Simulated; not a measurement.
## Dielectric response of AlAs (110) films

Wanted: ε of zincblende AlAs (110) by finite fields on slabs, and the band edges against the vacuum where run.

Main program and level: unnamed code; plane-wave DFT, PBE, built-in PAW, in the first sound run; inputs show where later runs differ.

Most raw output is cut from this account.

## (1) Starting point

The cell holds 10 atoms: 5 Al and 5 As. Its edges and angles: a = 4.002 Å, b = 5.660 Å, c = 26.004 Å, α = 90.0°, β = 90.0°, γ = 90.0°. It derives from AlAs (zincblende AlAs). Vacuum lies along c.

## (2) Relaxation, 10 atoms, units 5

The structure is relaxed first, because levels and dipoles at a surface follow the positions of the outer atoms.

The input, input.yaml:

```yaml
crystal:
  lattice:
    - [4.00222438, 0.0, 0.0]
    - [0.0, 5.66, 0.0]
    - [0.0, 0.0, 26.004448763]
  atoms:
    - { symbol: Al, position: [0.5, 0.5, 0.3460946272] }
    - { symbol: As, position: [0.0, 0.75, 0.3460946272] }
    - { symbol: Al, position: [0.0, 0.0, 0.4230473136] }
    - { symbol: As, position: [0.5, 0.25, 0.4230473136] }
    - { symbol: Al, position: [0.5, 0.5, 0.5] }
    - { symbol: As, position: [0.0, 0.75, 0.5] }
    - { symbol: Al, position: [0.0, 0.0, 0.5769526864] }
    - { symbol: As, position: [0.5, 0.25, 0.5769526864] }
    - { symbol: Al, position: [0.5, 0.5, 0.6539053728] }
    - { symbol: As, position: [0.0, 0.75, 0.6539053728] }
kpoints:
  mp_grid: { grid: [8, 6, 1] }
hamiltonian:
  xc: pbe
scf:
  occupations: { method: fixed }
  convergence: { dr2_threshold: 1.0e-09 }
efield:
  axis: 3
  dipole_correction: true
  ramp_position: 0.97
  ramp_width: 0.06
relax:
  f_tol: 0.003
  max_steps: 100
output:
  write_potential: true
  write_density: true
  volumetric_format: npy
```

On the command line:

```sh
$ dft run input.yaml --threads 4 --pin off --max-ram 8192MiB --backend cpu --events-out ev --progress --plain --runs-dir out
```

It took 1.9 min on 4 threads of Arm Neoverse V1, shared host; peak memory 1.3 GiB.

Relaxation path:

```tsv
step	energy less that of the first step (eV)	largest force component (eV/Å)
1	0.0000	1.4249
2	-0.9955	0.8402
3	-1.4195	0.2910
4	-1.4770	0.0732
5	-1.4786	0.0361
6	-1.4789	0.0128
7	-1.4789	0.0016
```

The run keeps the 2 symmetry operations that it works with, so distortions that break them were not tested.

The atoms that moved most (Å):

```tsv
atom	dx	dy	dz	length
Al1	0.000	0.316	0.406	0.514
Al9	0.000	0.316	-0.406	0.514
As2	0.000	0.078	-0.314	0.323
As10	0.000	0.078	0.314	0.323
Al7	0.000	-0.162	0.124	0.204
Al3	0.000	-0.162	-0.124	0.204
As8	0.000	-0.132	0.029	0.135
As4	0.000	-0.132	-0.029	0.135
```

Final coordinates:

```cif
data_structure
_symmetry_space_group_name_H-M 'P 1'
_symmetry_Int_Tables_number 1
_cell_length_a 4.0022
_cell_length_b 5.6600
_cell_length_c 26.0044
_cell_angle_alpha 90.000
_cell_angle_beta 90.000
_cell_angle_gamma 90.000
_cell_volume 589.07
loop_
_atom_site_label
_atom_site_type_symbol
_atom_site_fract_x
_atom_site_fract_y
_atom_site_fract_z
_atom_site_occupancy
Al1 Al 0.50000 0.55576 0.36170 1
As2 As 0.00000 0.76378 0.33403 1
Al3 Al 0.00000 0.97145 0.41828 1
As4 As 0.50000 0.22672 0.42192 1
Al5 Al 0.50000 0.47827 0.50000 1
As6 As 0.00000 0.73633 0.50000 1
Al7 Al 0.00000 0.97145 0.58172 1
As8 As 0.50000 0.22671 0.57808 1
Al9 Al 0.50000 0.55576 0.63830 1
As10 As 0.00000 0.76378 0.66597 1
```

Numbers from this step:

```
gap on the k-mesh             : 0.7261 eV
dipole along the normal       : -1.75e-5 e·Å
ionisation energy, upper face : 5.224 eV
electron affinity, upper face : 4.498 eV
```

Running mean over 2.001 Å of the planar mean; the ramp of the sawtooth is left out. Electron's electrostatic potential energy less the highest filled level against z:

```tsv
z (Å)	electron's electrostatic potential energy less the highest filled level (eV)
3.5	5.22
4.0	5.22
4.5	5.22
5.0	5.22
5.5	5.21
6.0	5.18
6.5	5.07
7.0	4.59
7.5	3.58
8.0	2.18
8.5	0.584
9.0	-0.495
9.5	-1.34
10.0	-1.81
10.5	-1.86
11.0	-1.67
11.5	-1.23
12.0	-1.08
12.5	-1.04
13.0	-1.11
13.5	-1.04
14.0	-1.08
14.5	-1.23
15.0	-1.67
15.5	-1.86
16.0	-1.81
16.5	-1.35
17.0	-0.503
17.5	0.570
18.0	2.17
18.5	3.57
19.0	4.58
19.5	5.07
20.0	5.18
20.5	5.21
21.0	5.22
21.5	5.22
22.0	5.22
22.5	5.22
```

The relaxation took 7 steps and lowered the energy by 1.5 eV; the largest force on the free atoms ends at 0.0016 eV/Å.

The gap is 0.73 eV, with the valence edge 5.22 eV and the conduction edge 4.50 eV under the upper vacuum level.

## (3) Single point on the relaxed film, 10 atoms, units 5

The film was relaxed beforehand; a single point on the relaxed positions gives its levels and potential.

input.yaml, the sections that differ from step 2:

```yaml
crystal:
  lattice:
    - [4.00222438, 0.0, 0.0]
    - [0.0, 5.66, 0.0]
    - [0.0, 0.0, 26.004448763]
  atoms:
    - { symbol: Al, position: [0.5, 0.5557587275, 0.3617004831] }
    - { symbol: As, position: [0.0, 0.7637780733, 0.3340315377] }
    - { symbol: Al, position: [0.0, -0.0285535272, 0.4182844293] }
    - { symbol: As, position: [0.5, 0.2267150421, 0.4219222561] }
    - { symbol: Al, position: [0.5, 0.4782742387, 0.500000003] }
    - { symbol: As, position: [0.0, 0.7363292916, 0.499999996] }
    - { symbol: Al, position: [0.0, -0.0285535652, 0.5817155709] }
    - { symbol: As, position: [0.5, 0.2267149997, 0.5780777454] }
    - { symbol: Al, position: [0.5, 0.555758691, 0.6382995163] }
    - { symbol: As, position: [0.0, 0.7637780285, 0.6659684621] }
output:
  eigenvalues: true
  write_potential: true
  write_density: true
  volumetric_format: npy
# kpoints, hamiltonian, scf, efield: as in step 2
# relax: removed
```

It took 26 s on 4 threads; peak memory 1.4 GiB; 1.7 min of CPU time.

Numbers from this step:

```
dipole along the normal : -5.09e-7 e·Å
```

Running mean over 2.001 Å of the planar mean; the ramp of the sawtooth is left out. Electron's electrostatic potential energy less the highest filled level against z:

z (Å), electron's electrostatic potential energy less the highest filled level (eV) and a bar from the least value:
```
        4       5.22 ##############################
        5       5.22 ##############################
        6       5.18 ##############################
        7       4.59 ###########################
        8       2.18 #################
        9      -0.50 ######
       10      -1.81 
       11      -1.67 #
       12      -1.08 ###
       13      -1.11 ###
       14      -1.08 ###
       15      -1.67 #
       16      -1.81 
       17      -0.50 ######
       18       2.17 #################
       19       4.58 ###########################
       20       5.18 ##############################
       21       5.22 ##############################
       22       5.22 ##############################
```

The gap is 0.73 eV, with the valence edge 5.22 eV and the conduction edge 4.50 eV under the upper vacuum level.

## (4) Atoms held, 10 atoms, units 5, field 0.1 V/Å

A sawtooth potential applies the field, turning back in the middle of the vacuum. With the dipole correction the typed value is the field outside the slab. The induced dipole is small, so the SCF threshold is tight.

input.yaml, as its differences from that of step 3:

```diff
@@ -22,3 +22,3 @@
   occupations: { method: fixed }
-  convergence: { dr2_threshold: 1.0e-09 }
+  convergence: { dr2_threshold: 1.0e-10 }
 efield:
@@ -28,4 +28,4 @@
   ramp_width: 0.06
+  amplitude: 0.1
 output:
-  eigenvalues: true
   write_potential: true
```

Run time: 30 s. Hardware: 4 threads; peak memory 1.4 GiB.

This step gave:

| Item | Value |
| --- | --- |
| gap on the k-mesh | 0.7237 eV |
| dipole along the normal | 0.1246 e·Å |

The dipole is 0.125 e·Å, and the gap on the mesh 0.724 eV.

## (5) Single point, 10 atoms, units 5, field -0.1 V/Å

input.yaml, as its differences from that of step 4:

```diff
@@ -28,3 +28,3 @@
   ramp_width: 0.06
-  amplitude: 0.1
+  amplitude: -0.1
 output:
```

The job ended after 29 s (4 threads; peak memory 1.4 GiB).

The dipole is -0.125 e·Å, and the gap on the mesh 0.724 eV.

## (6) Response with the atoms held, 10 atoms, units 5

This step: plane-wave DFT, PBE, built-in PAW; response to a field along the normal, atoms held.

The two fields give this film's response with the atoms held: the electronic part.

Numbers from this step:

```
equivalent conductor thickness p/(ε₀AE) : 9.956 Å
distance between the outer atoms        : 8.632 Å
thickness                               : 10.01 Å
inner field over outer field            : 0.09149
local ε in the middle                   : 10.93
```

Local field over the applied field, running mean. From the potentials at -0.1 and 0.1 V/Å; running mean over 2.001 Å, taken twice. The local field over applied field by z:

```tsv
z (Å)	local field over applied field
4.0	0.999
4.5	0.996
5.0	0.988
5.5	0.969
6.0	0.926
6.5	0.847
7.0	0.726
7.5	0.574
8.0	0.411
8.5	0.266
9.0	0.161
9.5	0.102
10.0	0.0820
10.5	0.0844
11.0	0.0919
11.5	0.0961
12.0	0.0947
12.5	0.0914
13.0	0.0898
13.5	0.0914
14.0	0.0947
14.5	0.0961
15.0	0.0920
15.5	0.0844
16.0	0.0820
16.5	0.101
17.0	0.160
17.5	0.265
18.0	0.410
18.5	0.573
19.0	0.725
19.5	0.846
20.0	0.925
20.5	0.969
21.0	0.988
21.5	0.996
```

Electrons, planar mean, per unit field. The induced electron density by z:

z (Å), induced electron density (e/Å³ per V/Å) and a bar from the least value:
```
      4.0    0.00000 ###############
      4.5    0.00001 ###############
      5.0    0.00004 ###############
      5.5    0.00011 ################
      6.0    0.00031 #################
      6.5    0.00077 ###################
      7.0    0.00172 ########################
      7.5    0.00288 ##############################
      8.0    0.00254 ############################
      8.5    0.00120 #####################
      9.0    0.00069 ###################
      9.5    0.00067 ##################
     10.0   -0.00055 ############
     10.5   -0.00082 ###########
     11.0   -0.00008 ###############
     11.5    0.00074 ###################
     12.0    0.00015 ################
     12.5   -0.00059 ############
     13.0    0.00000 ###############
     13.5    0.00058 ##################
     14.0   -0.00014 ##############
     14.5   -0.00075 ###########
     15.0    0.00008 ###############
     15.5    0.00082 ###################
     16.0    0.00055 ##################
     16.5   -0.00066 ############
     17.0   -0.00070 ###########
     17.5   -0.00120 #########
     18.0   -0.00253 ##
     18.5   -0.00289 
     19.0   -0.00173 ######
     19.5   -0.00078 ###########
     20.0   -0.00031 #############
     20.5   -0.00012 ##############
     21.0   -0.00004 ###############
     21.5   -0.00001 ###############
```

By hand: between -0.1 and 0.1 V/Å the dipole changes by 0.2493 e·Å, a slope of 1.246 e·Å²/V. A perfect conductor of thickness t has p = ε₀AEt, so t = 180.95 × 1.246 / 22.653 = 9.96 Å (e/ε₀ = 180.95 V·Å, A in Å²).

The induced dipole is that of a conductor 9.96 Å thick.

## (7) Field on, atoms free, 10 atoms, field 0.05 V/Å

This step: plane-wave DFT, PBE, built-in PAW.

Now the atoms may follow the field. A weak field makes forces of meV/Å to tens of meV/Å, so the force tolerance is set well below the usual one.

input.yaml, as its differences from that of step 5:

```diff
@@ -28,3 +28,6 @@
   ramp_width: 0.06
-  amplitude: -0.1
+  amplitude: 0.05
+relax:
+  f_tol: 0.0006
+  max_steps: 70
 output:
```

Run time: 52 s. Hardware: 4 threads; peak memory 1.2 GiB; 3.4 min of CPU time.

Hardly anything moved in the relaxation; the energy changed by under 0.2 meV an atom.

This step gave:

* gap on the k-mesh: 0.7258 eV
* dipole along the normal: 0.06334 e·Å

The relaxation took 3 steps and lowered the energy by 2.6e-5 eV; the largest force on the free atoms ends at 2.8e-4 eV/Å.

The dipole is 0.0633 e·Å, and the gap on the mesh 0.726 eV.

## (8) Relaxing in the field, 10 atoms, field -0.05 V/Å

The opposite sign, again from the field-free geometry; the difference of the two cancels what relaxes without a field.

input.yaml, as its differences from that of step 7:

```diff
@@ -28,3 +28,3 @@
   ramp_width: 0.06
-  amplitude: 0.05
+  amplitude: -0.05
 relax:
```

Wall time 51 s (4 threads); peak memory 1.2 GiB; 3.4 min of CPU time.

No atom moved by 0.005 Å in the relaxation.

The relaxation took 3 steps and lowered the energy by 2.6e-5 eV; the largest force on the free atoms ends at 2.8e-4 eV/Å.

The dipole is -0.0633 e·Å, and the gap on the mesh 0.726 eV.

## (9) Response with the atoms relaxed, 10 atoms, units 5

This step: plane-wave DFT, PBE, built-in PAW; response to a field along the normal, atoms relaxed.

The two relaxed runs give the static response.

This step gave:

- equivalent conductor thickness p/(ε₀AE): 10.12 Å
- inner field over outer field: 0.08737
- local ε in the middle: 11.45

Local field over the applied field, running mean. From the potentials at -0.05 and 0.05 V/Å; running mean over 2.001 Å, taken twice. Table of local field over applied field by z:

```tsv
z (Å)	local field over applied field
4.0	0.999
4.5	0.996
5.0	0.988
5.5	0.968
6.0	0.921
6.5	0.846
7.0	0.732
7.5	0.584
8.0	0.424
8.5	0.259
9.0	0.134
9.5	0.0621
10.0	0.0352
10.5	0.0537
11.0	0.0768
11.5	0.0860
12.0	0.0916
12.5	0.0888
13.0	0.0809
13.5	0.0887
14.0	0.0917
14.5	0.0860
15.0	0.0769
15.5	0.0539
16.0	0.0352
16.5	0.0616
17.0	0.133
17.5	0.258
18.0	0.423
18.5	0.582
19.0	0.731
19.5	0.846
20.0	0.921
20.5	0.967
21.0	0.988
21.5	0.996
```

The induced dipole is that of a conductor 10.12 Å thick.

## (10) Relaxing the film, 16 atoms, units 8

This step: plane-wave DFT, PBE, built-in PAW.

System of this step: AlAs (110), 8 units. The cell holds 16 atoms: 8 Al and 8 As. Cell: a = 4.002 Å, b = 5.660 Å, c = 32.008 Å, α = 90.0°, β = 90.0°, γ = 90.0°. It derives from AlAs (zincblende AlAs). Vacuum lies along c.

The next thickness, treated alike, so that differences show the interior and the faces cancel.

The input, input.yaml:

```yaml
crystal:
  lattice:
    - [4.00222438, 0.0, 0.0]
    - [0.0, 5.66, 0.0]
    - [0.0, 0.0, 32.0077853353]
  atoms:
    - { symbol: Al, position: [0.5, 0.5, 0.2811815908] }
    - { symbol: As, position: [0.0, 0.75, 0.2811815908] }
    - { symbol: Al, position: [0.0, 0.0, 0.3437011363] }
    - { symbol: As, position: [0.5, 0.25, 0.3437011363] }
    - { symbol: Al, position: [0.5, 0.5, 0.4062206818] }
    - { symbol: As, position: [0.0, 0.75, 0.4062206818] }
    - { symbol: Al, position: [0.0, 0.0, 0.4687402273] }
    - { symbol: As, position: [0.5, 0.25, 0.4687402273] }
    - { symbol: Al, position: [0.5, 0.5, 0.5312597727] }
    - { symbol: As, position: [0.0, 0.75, 0.5312597727] }
    - { symbol: Al, position: [0.0, 0.0, 0.5937793182] }
    - { symbol: As, position: [0.5, 0.25, 0.5937793182] }
    - { symbol: Al, position: [0.5, 0.5, 0.6562988637] }
    - { symbol: As, position: [0.0, 0.75, 0.6562988637] }
    - { symbol: Al, position: [0.0, 0.0, 0.7188184092] }
    - { symbol: As, position: [0.5, 0.25, 0.7188184092] }
kpoints:
  mp_grid: { grid: [8, 6, 1] }
hamiltonian:
  xc: pbe
scf:
  occupations: { method: fixed }
  convergence: { dr2_threshold: 1.0e-09 }
efield:
  axis: 3
  dipole_correction: true
  ramp_position: 0.97
  ramp_width: 0.06
relax:
  f_tol: 0.003
  max_steps: 100
output:
  write_potential: true
  write_density: true
  volumetric_format: npy
```

The job ended after 4.4 min (4 threads; peak memory 1.9 GiB; 17 min of CPU time).

The steps of the relaxation:

```tsv
step	energy less that of the first step (eV)	largest force component (eV/Å)
1	0.0000	1.3739
2	-0.9614	0.8109
3	-1.3874	0.2664
4	-1.4685	0.0858
5	-1.4710	0.0899
6	-1.4734	0.0058
7	-1.4734	0.0009
```

Forces are held to the 2 operations that the run works with; a distortion that breaks them can't arise in this run.

The atoms that moved most (Å):

```tsv
atom	dx	dy	dz	length
Al1	0.000	0.357	0.355	0.503
Al15	0.000	0.356	-0.355	0.503
As2	0.000	0.111	-0.384	0.400
As16	0.000	0.111	0.384	0.400
Al13	0.000	-0.112	0.206	0.234
Al3	0.000	-0.112	-0.206	0.234
As12	0.000	-0.048	0.098	0.109
As6	0.000	-0.048	-0.098	0.109
```

The relaxation took 7 steps and lowered the energy by 1.5 eV; the largest force on the free atoms ends at 8.9e-4 eV/Å.

The gap is 0.93 eV, with the valence edge 5.22 eV and the conduction edge 4.28 eV under the upper vacuum level.

## (11) Single point on the relaxed film, 16 atoms, units 8

The input, input.yaml:

```yaml
crystal:
  lattice:
    - [4.00222438, 0.0, 0.0]
    - [0.0, 5.66, 0.0]
    - [0.0, 0.0, 32.0077853353]
  atoms:
    - { symbol: Al, position: [0.5, 0.5629859409, 0.2922835205] }
    - { symbol: As, position: [0.0, 0.7696664812, 0.2691870736] }
    - { symbol: Al, position: [0.0, -0.0197004001, 0.337257441] }
    - { symbol: As, position: [0.5, 0.2349779871, 0.3416364995] }
    - { symbol: Al, position: [0.5, 0.48615722, 0.4054246842] }
    - { symbol: As, position: [0.0, 0.7415058953, 0.4031573246] }
    - { symbol: Al, position: [0.0, -0.0142863637, 0.4672938503] }
    - { symbol: As, position: [0.5, 0.2386935817, 0.4688767353] }
    - { symbol: Al, position: [0.5, 0.485713613, 0.5327061425] }
    - { symbol: As, position: [0.0, 0.7386935617, 0.5311232741] }
    - { symbol: Al, position: [0.0, -0.0138428448, 0.5945753108] }
    - { symbol: As, position: [0.5, 0.2415058342, 0.5968426847] }
    - { symbol: Al, position: [0.5, 0.4802994878, 0.6627425506] }
    - { symbol: As, position: [0.0, 0.7349778783, 0.6583635093] }
    - { symbol: Al, position: [0.0, 0.0629857989, 0.7077164757] }
    - { symbol: As, position: [0.5, 0.2696663286, 0.7308129234] }
kpoints:
  mp_grid: { grid: [8, 6, 1] }
hamiltonian:
  xc: pbe
scf:
  occupations: { method: fixed }
  convergence: { dr2_threshold: 1.0e-09 }
efield:
  axis: 3
  dipole_correction: true
  ramp_position: 0.97
  ramp_width: 0.06
output:
  eigenvalues: true
  write_potential: true
  write_density: true
  volumetric_format: npy
  elf: true
```

Run time: 62 s. Hardware: 4 threads; peak memory 2.3 GiB.

The gap is 0.93 eV, with the valence edge 5.22 eV and the conduction edge 4.28 eV under the upper vacuum level.

## (12) Single point, 16 atoms, units 8, field 0.1 V/Å

input.yaml, as its differences from that of step 11:

```diff
@@ -28,3 +28,3 @@
   occupations: { method: fixed }
-  convergence: { dr2_threshold: 1.0e-09 }
+  convergence: { dr2_threshold: 1.0e-10 }
 efield:
@@ -34,4 +34,4 @@
   ramp_width: 0.06
+  amplitude: 0.1
 output:
-  eigenvalues: true
   write_potential: true
@@ -39,2 +39 @@
   volumetric_format: npy
-  elf: true
```

Run time: 68 s. Hardware: 4 threads; peak memory 2.3 GiB; 4.5 min of CPU time.

The dipole is 0.193 e·Å, and the gap on the mesh 0.868 eV.

## (13) Single point, 16 atoms, units 8, field -0.1 V/Å

input.yaml, as its differences from that of step 12:

```diff
@@ -34,3 +34,3 @@
   ramp_width: 0.06
-  amplitude: 0.1
+  amplitude: -0.1
 output:
```

It took 68 s on 4 threads; peak memory 2.3 GiB.

The dipole is -0.193 e·Å, and the gap on the mesh 0.868 eV.

## (14) Response with the atoms held, 16 atoms, units 8

This step: plane-wave DFT, PBE, built-in PAW; response to a field along the normal, atoms held.

Local field over the applied field, running mean. From the potentials at -0.1 and 0.1 V/Å; running mean over 2.001 Å, taken twice. Table of local field over applied field by z:

```tsv
z (Å)	local field over applied field
4	0.998
5	0.986
6	0.918
7	0.708
8	0.391
9	0.152
10	0.0821
11	0.0934
12	0.0983
13	0.0966
14	0.0997
15	0.102
16	0.103
17	0.103
18	0.0997
19	0.0966
20	0.0983
21	0.0935
22	0.0820
23	0.151
24	0.389
25	0.706
26	0.917
27	0.986
```

The induced dipole is that of a conductor 15.45 Å thick.

(Continued in part 2 of 3.)

[Logs are printed without paths, hosts, clocks, repeated set-up lines and the standing remarks that a program may print on its own settings, such as how far it seeks lower states.]

[Hosts, paths, dates, database ids (printed as entryN), source tags and the programs' standing remarks are cut or masked in the printed files.]

[Maps of the electrostatic potential energy from the program leave out the sawtooth potential of an applied field or a dipole correction, so their vacuum need not be flat; planar profiles and work functions include it.]
